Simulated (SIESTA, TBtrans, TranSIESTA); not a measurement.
# C4 chain between two Cr chains: electron transport, part 2 of 6

Aim: the magnetoresistance of C4 chain between two Cr chains. The current runs along the third cell vector; the first and last atoms are layers of the leads.

SIESTA 5.4.2, TranSIESTA 5.4.2 and TBtrans 5.4.2; PBE, numerical atomic orbitals (SZP), PseudoDojo norm-conserving files converted to PSML; Green functions with half-infinite leads (the session's first sound run).

So far. Step 2 (One principal layer of the lead): SIESTA lists orbital radii in bohr. The longest on the lead's atoms, 7.52 bohr, is 3.98 Å, so two such orbitals overlap up to 7.96 Å; the nearest atoms of layers two apart are 12.00 Å apart. The projectors of the pseudopotentials let the Hamiltonian reach a little farther than the overlap.

### 3. The junction at zero bias, case parallel

This step: PBE, numerical atomic orbitals (SZP), PseudoDojo norm-conserving files converted to PSML; open system by non-equilibrium Green functions (TranSIESTA 5.4.2).

The scattering region is made self-consistent with the leads attached; the density comes from a contour in the complex plane, and the charge is free to flow in or out.

Input file DEV.fdf:

```
SystemLabel DEV
NumberOfAtoms 16
NumberOfSpecies 2
%block ChemicalSpeciesLabel
  1 24 Cr
  2 6 C
%endblock ChemicalSpeciesLabel
LatticeConstant 1.0 Ang
%block LatticeVectors
  9.000000 0.000000 0.000000
  0.000000 9.000000 0.000000
  0.000000 0.000000 33.719800
%endblock LatticeVectors
AtomicCoordinatesFormat Ang
%block AtomicCoordinatesAndAtomicSpecies
  4.500000 4.500000 1.200000 1
  4.500000 4.500000 3.600000 1
  4.500000 4.500000 6.000000 1
  4.500000 4.500000 8.400000 1
  4.500000 4.500000 10.800000 1
  4.500000 4.500000 13.200000 1
  4.500000 4.500000 14.959900 2
  4.500000 4.500000 16.189900 2
  4.500000 4.500000 17.529900 2
  4.500000 4.500000 18.759900 2
  4.500000 4.500000 20.519800 1
  4.500000 4.500000 22.919800 1
  4.500000 4.500000 25.319800 1
  4.500000 4.500000 27.719800 1
  4.500000 4.500000 30.119800 1
  4.500000 4.500000 32.519800 1
%endblock AtomicCoordinatesAndAtomicSpecies
%block DM.InitSpin
  1 4.00
  2 4.00
  3 4.00
  4 4.00
  5 4.00
  6 4.00
  11 4.00
  12 4.00
  13 4.00
  14 4.00
  15 4.00
  16 4.00
%endblock DM.InitSpin
XC.Functional GGA
XC.Authors PBE
PAO.BasisSize SZP
PAO.EnergyShift 0.01 Ry
PAO.SplitNorm 0.15
Mesh.Cutoff 300 Ry
ElectronicTemperature 300 K
Spin polarized
MaxSCFIterations 200
SCF.MustConverge true
SCF.DM.Tolerance 0.002
SCF.H.Tolerance 0.03 eV
TS.SCF.DM.Tolerance 0.0001
TS.SCF.H.Tolerance 2.205e-04 Ry
SCF.Mixer.Method Pulay
SCF.Mixer.Weight 0.05
SCF.Mixer.History 10
WriteMullikenPop 1
%block kgrid.MonkhorstPack
  1 0 0 0.0
  0 1 0 0.0
  0 0 5 0.0
%endblock kgrid.MonkhorstPack
%block TS.Elecs
  Left
  Right
%endblock TS.Elecs
%block TS.Elec.Left
  HS ELEC.TSHS
  DM-init bulk
  chemical-potential Left
  semi-inf-direction -A3
  electrode-position 1
  bulk true
  Eta 0.0001 eV
  Out-of-core true
  tbt.Out-of-core false
%endblock TS.Elec.Left
%block TS.Elec.Right
  HS ELEC.TSHS
  DM-init bulk
  chemical-potential Right
  semi-inf-direction +A3
  electrode-position end -1
  bulk true
  Eta 0.0001 eV
  Out-of-core true
  tbt.Out-of-core false
%endblock TS.Elec.Right
%block TS.ChemPots
  Left
  Right
%endblock TS.ChemPots
%block TS.ChemPot.Left
  mu V/2
  contour.eq
    begin
      C-Left
      T-Left
    end
%endblock TS.ChemPot.Left
%block TS.Contour.C-Left
  part circle
  from -90.0 eV + V/2 to -10 kT + V/2
  points 40
  method g-legendre
%endblock TS.Contour.C-Left
%block TS.Contour.T-Left
  part tail
  from prev to inf
  points 10
  method g-fermi
%endblock TS.Contour.T-Left
%block TS.ChemPot.Right
  mu -V/2
  contour.eq
    begin
      C-Right
      T-Right
    end
%endblock TS.ChemPot.Right
%block TS.Contour.C-Right
  part circle
  from -90.0 eV - V/2 to -10 kT - V/2
  points 40
  method g-legendre
%endblock TS.Contour.C-Right
%block TS.Contour.T-Right
  part tail
  from prev to inf
  points 10
  method g-fermi
%endblock TS.Contour.T-Right
TS.Elecs.Neglect.Principal true
TS.Contours.Eq.Pole 2.5 eV
%block TS.Contours.nEq
  neq
%endblock TS.Contours.nEq
%block TS.Contour.nEq.neq
  part line
  from -|V|/2 - 5 kT to |V|/2 + 5 kT
  delta 0.02 eV
  method mid-rule
%endblock TS.Contour.nEq.neq
SaveElectrostaticPotential true
DM.UseSaveDM true
SolutionMethod transiesta
TS.Voltage 0 eV
TS.SCF.dQ.Converge false
TS.Contours.nEq.Eta 0.005 eV
```

Launch:

```sh
> OMP_NUM_THREADS=1 mpirun -n 4 siesta DEV.fdf > parallel.scf0.out
```

The log of the run:

```text
[set-up: chosen lines alone; mixer, timer, moment and ruler lines and repeats of a warning are left out throughout]
                           *  WELCOME TO SIESTA  *
reinit: Reading from file DEV.fdf
reinit: System Label: DEV
Semicore shell(s) with  8 electrons included in the valence for Cr
# WARNING: This information might be incomplete!
siesta: System type = chain
initatomlists: Number of atoms, orbitals, and projectors:     16   192   248
redata: Spin configuration                          = collinear
redata: Mesh Cutoff                                 =   300.0000 Ry
redata: Max. number of SCF Iter                     =      200
Total number of electrons:   184.000000
siesta: k-grid: Number of k-points = 3
ts: Voltage                                         =    0.0000 Volts
ts: Electronic temperature                          =  300.000000 K
ts: Solution method                                 =    BTD
ts:           >> Electrodes <<
ts: >> Left
ts:   Semi-infinite direction for electrode         = negative wrt. E3
ts:   Chemical shift                                =    0.000000 eV
ts:   Electronic temperature                        =  300.000000 K
ts:   Bulk H, S in electrode region                 =    T
ts: >> Right
ts:   Semi-infinite direction for electrode         = positive wrt. E3
ts:   Chemical shift                                =    0.000000 eV
ts:   Electronic temperature                        =  300.000000 K
ts:   Bulk H, S in electrode region                 =    T
ts:            >> Residual contour <<
ts:    Number of poles                              =   16
ts:          >> Equilibrium contour <<
 Left principal cell is perfect!
 Right principal cell is perfect!
Attempting to read DM, EDM from TSDE file... Failed...
Attempting to read DM from file... Failed...
transiesta: Initialization run using siesta
InitMesh: MESH = 96 x 96 x 360 = 3317760
InitMesh: Mesh cutoff (required, used) =   300.000   314.456 Ry
[...]
iscf     Eharris(eV)        E_KS(eV)     FreeEng(eV)     dDmax    Ef(eV) dHmax(eV)
   scf:    1   -28384.913593   -29239.434486   -29239.603315  0.687928  0.097471 82.731923
   scf:    2   -27951.153159   -29055.527556   -29055.638669  0.716295 -0.178730145.812803
   scf:    3   -29429.743991   -29486.451091   -29486.469677  0.860002 -0.899601 40.781246
   scf:    4   -29367.235239   -29527.831448   -29527.895288  0.957754 -1.451899 35.960421
   scf:    5   -29644.951315   -29637.148453   -29637.199960  0.505383 -2.258233 16.493797
   scf:    6   -29642.295731   -29639.909688   -29639.965863  0.053783 -2.382451 15.110540
   scf:    7   -29651.145129   -29647.091128   -29647.137575  0.118442 -2.898777  8.095600
   scf:    8   -29649.863790   -29648.717520   -29648.742641  0.033489 -3.107827  4.205734
   scf:    9   -29644.084811   -29648.116208   -29648.149098  0.097501 -3.451016  7.563196
   scf:   10   -29649.496880   -29648.892042   -29648.926478  0.026898 -3.360301  4.909966
   scf:   11   -29648.506776   -29648.836424   -29648.867798  0.034466 -3.328259  4.368761
   scf:   12   -29649.189600   -29649.256378   -29649.287263  0.038957 -3.256316  1.964936
   scf:   13   -29649.361475   -29649.413238   -29649.443042  0.029174 -3.282607  2.470128
   scf:   14   -29649.619512   -29649.593042   -29649.625752  0.018733 -3.173118  0.301828
   scf:   15   -29649.561630   -29649.585558   -29649.617910  0.010859 -3.183330  0.741854
   scf:   16   -29649.599468   -29649.596710   -29649.629299  0.005155 -3.177466  0.454901
   scf:   17   -29649.583206   -29649.594386   -29649.628294  0.007361 -3.150343  0.449275
   scf:   18   -29649.598895   -29649.598731   -29649.632113  0.004304 -3.165598  0.385209
   scf:   19   -29649.602831   -29649.602464   -29649.636044  0.002787 -3.158276  0.040549
   scf:   20   -29649.602693   -29649.602592   -29649.636166  0.000327 -3.157153  0.019891
SCF Convergence by DM+H criterion
max |DM_out - DM_in|         :     0.0003272260
max |H_out - H_in|      (eV) :     0.0198907196
SCF cycle converged after 20 iterations
[...]
*  WELCOME TO TRANSIESTA  *
[...]
transiesta: Initializing bulk DM in electrodes.
[...]
transiesta: Charge distribution, target =    184.00000
Total charge                  [Q]  :    122.03849     61.98932    184.02781
Device                        [D]  :     45.49744     25.88952
Left                          [E1] :    37.66197     17.69352
Left                 / device [C1] :     0.39725      0.24544
Right                         [E2] :    37.66197     17.69352
Right                / device [C2] :     0.39723      0.24544
Other                         [O]  :      0.42263      0.22188
Excess charge                [dQ]  :  2.78073E-02
ts-q:         D        E1        C1        E2        C2         dQ    Qup-Qdn
ts-q:    71.428    55.355     0.615    55.355     0.613  0.112E-01  0.600E+02
[...]
iscf     Eharris(eV)        E_KS(eV)     FreeEng(eV)     dDmax    Ef(eV) dHmax(eV)
ts-scf:    1   -36759.632154   -36760.765401   -36760.765401  0.035283 -3.157153  0.665199
ts-q:    71.398    55.355     0.623    55.355     0.623 -0.143E-02  0.600E+02
ts-scf:    2   -36761.543157   -36761.155788   -36761.155788  0.006269 -3.157153  0.301961
ts-q:    71.422    55.355     0.630    55.355     0.630  0.374E-01  0.600E+02
ts-scf:    3   -36762.186709   -36761.680458   -36761.680458  0.003971 -3.157153  0.192916
ts-q:    71.417    55.355     0.635    55.355     0.635  0.413E-01  0.600E+02
ts-scf:    4   -36762.220110   -36761.951828   -36761.951828  0.002403 -3.157153  0.062140
ts-q:    71.421    55.355     0.635    55.355     0.635  0.457E-01  0.600E+02
ts-scf:    5   -36762.066363   -36762.009985   -36762.009985  0.001097 -3.157153  0.061774
ts-q:    71.426    55.355     0.634    55.355     0.634  0.492E-01  0.600E+02
ts-scf:    6   -36762.164258   -36762.087922   -36762.087922  0.002953 -3.157153  0.045027
ts-q:    71.414    55.355     0.628    55.355     0.628  0.255E-01  0.599E+02
ts-scf:    7   -36761.596709   -36761.838392   -36761.838392  0.004451 -3.157153  0.128497
ts-q:    71.429    55.355     0.629    55.355     0.629  0.435E-01  0.599E+02
ts-scf:    8   -36762.115859   -36761.980845   -36761.980845  0.001145 -3.157153  0.014601
ts-q:    71.429    55.355     0.629    55.355     0.629  0.430E-01  0.599E+02
ts-scf:    9   -36761.947085   -36761.963884   -36761.963884  0.002167 -3.157153  0.013966
ts-q:    71.425    55.355     0.628    55.355     0.628  0.358E-01  0.599E+02
ts-scf:   10   -36761.803290   -36761.882284   -36761.882284  0.000995 -3.157153  0.042281
ts-q:    71.432    55.355     0.629    55.355     0.629  0.463E-01  0.599E+02
ts-scf:   11   -36762.124230   -36762.005389   -36762.005389  0.000758 -3.157153  0.020327
ts-q:    71.429    55.355     0.628    55.355     0.628  0.413E-01  0.599E+02
ts-scf:   12   -36761.885960   -36761.944731   -36761.944731  0.000584 -3.157153  0.010799
ts-q:    71.429    55.355     0.628    55.355     0.628  0.416E-01  0.599E+02
ts-scf:   13   -36761.953708   -36761.949265   -36761.949265  0.000082 -3.157153  0.009180
ts-q:    71.432    55.355     0.628    55.355     0.628  0.428E-01  0.599E+02
ts-scf:   14   -36761.945720   -36761.947728   -36761.947728  0.001343 -3.157153  0.001445
ts-q:    71.432    55.355     0.628    55.355     0.628  0.429E-01  0.599E+02
ts-scf:   15   -36761.947109   -36761.947431   -36761.947431  0.000085 -3.157153  0.001145
SCF Convergence by DM+H criterion
max |DM_out - DM_in|         :     0.0000845635
max |H_out - H_in|      (eV) :     0.0011453508
     Q(TS) - Q(dev)          :     0.0428709866
SCF cycle converged after 15 iterations
[...]
siesta: E_KS(eV) =           -29649.6406
[...]
Max    4.352073    constrained
[...]
Max    4.352073    constrained
[...]
transiesta: Charge distribution, target =    184.00000
Total charge                  [Q]  :    121.98735     62.05552    184.04287
Device                        [D]  :     45.48402     25.94805
Left                          [E1] :    37.66197     17.69352
Left                 / device [C1] :     0.37838      0.24928
Right                         [E2] :    37.66197     17.69352
Right                / device [C2] :     0.37838      0.24927
Other                         [O]  :      0.42263      0.22188
Excess charge                [dQ]  :  4.28710E-02
[...]
siesta: Final energy (eV):
siesta:  Band Struct. =   -5520.605741
siesta:       Kinetic =   13311.180413
siesta:       Hartree =   23763.232890
siesta:         Edftu =       0.000000
siesta:       Eso     =       0.000000
siesta:    Ext. field =       0.000000
siesta:         Exch. =   -4316.619419
siesta:         Corr. =    -246.564305
siesta:     Bulk bias =       0.000000
siesta:   Exch.-corr. =   -4563.183724
siesta:  Ion-electron =  -61691.049016
siesta:       Ion-ion =    -469.821166
siesta:       Ekinion =       0.000000
siesta: D3 dispersion =       0.000000
siesta:         Total =  -29649.640603
ts:         E-dN  =       0.000000
ts:     Band Stru =   -1959.132536
ts:       Kinetic =    4704.644449
ts:      Ion-elec =  -60196.819880
ts:         Total =  -36761.947431
siesta:         Fermi =      -3.157153
siesta: Atomic forces (eV/Ang):
siesta:      1    0.000000    0.000000    0.004798
siesta:      2   -0.000000   -0.000000   -0.004346
siesta:      3   -0.000000   -0.000000   -0.016301
siesta:      4   -0.000000   -0.000000   -0.488560
siesta:      5   -0.000000   -0.000000    0.339073
siesta:      6   -0.000000   -0.000000   -2.442483
siesta:      7    0.000000   -0.000000   -2.581807
siesta:      8    0.000000   -0.000000    4.352064
siesta:      9    0.000000    0.000000   -4.352073
siesta:     10   -0.000000    0.000000    2.581821
siesta:     11    0.000000   -0.000000    2.442482
siesta:     12    0.000000    0.000000   -0.339115
siesta:     13    0.000000    0.000000    0.488599
siesta:     14   -0.000000   -0.000000    0.016307
siesta:     15    0.000000    0.000000    0.004342
siesta:     16   -0.000000   -0.000000   -0.004800
siesta: ----------------------------------------
siesta:    Tot   -0.000000   -0.000000   -0.000000
[...]
WARNING: BASIS_ENTHALPY and BASIS_HARRIS_ENTHALPY files are deprecated. They will be removed in future releases.
[...]
Mulliken Atomic Populations:
Atom #   charge [q] valence [e]      Sz [e]  Species
     1    -0.000000   14.000000    5.042300  Cr
     2     0.000001   13.999999    5.042304  Cr
     3     0.000798   13.999202    5.043126  Cr
     4     0.007626   13.992374    5.005646  Cr
     5     0.031742   13.968258    5.022761  Cr
     6     0.318509   13.681491    4.721865  Cr
     7    -0.291805    4.291805   -0.049157  C
     8    -0.088305    4.088305    0.137070  C
     9    -0.088306    4.088306    0.137071  C
    10    -0.291808    4.291808   -0.049157  C
    11     0.318504   13.681496    4.721869  Cr
    12     0.031747   13.968253    5.022759  Cr
    13     0.007628   13.992372    5.005644  Cr
    14     0.000798   13.999202    5.043126  Cr
    15     0.000001   13.999999    5.042304  Cr
    16     0.000000   14.000000    5.042300  Cr
-------------------------------------------
 Total    -0.042871               59.931833
[...]
dhscf: Vacuum level (max, mean) =    2.075527    0.580034 eV
[...]
Job completed
Job completed
```

Run time: 41 s. Hardware: 4 MPI ranks of Arm Neoverse V1, shared host; peak memory 1.3 GiB.

Numbers from this step:

```yaml
orbitals: 192
excess_charge_of_the_open_region: 0.0429 e
```

Mulliken moment by atom:

| atom | Mulliken moment (μB) |
| --- | --- |
| Cr1 | 5.04 |
| Cr2 | 5.04 |
| Cr3 | 5.04 |
| Cr4 | 5.01 |
| Cr5 | 5.02 |
| Cr6 | 4.72 |
| C7 | -0.05 |
| C8 | 0.14 |
| C9 | 0.14 |
| C10 | -0.05 |
| Cr11 | 4.72 |
| Cr12 | 5.02 |
| Cr13 | 5.01 |
| Cr14 | 5.04 |
| Cr15 | 5.04 |
| Cr16 | 5.04 |

The open region is not held to a fixed charge; it ends 0.043 electron over neutrality, which can shift levels. The largest force on an atom between the electrode layers and over 3 Å from them is 4.4 eV/Å, so this geometry lies far from its minimum at this level.

(Part 2 of 6 ends here.)

[Logs are printed without paths, hosts, clocks, repeated set-up lines and the standing remarks that a program may print on its own settings, such as how far it seeks lower states.]

[Hosts, paths, dates, database ids (printed as entryN), source tags and the programs' standing remarks are cut or masked in the printed files.]

[The hand estimate by Mott's formula is printed only where it lies within 25 % of the full integral.]
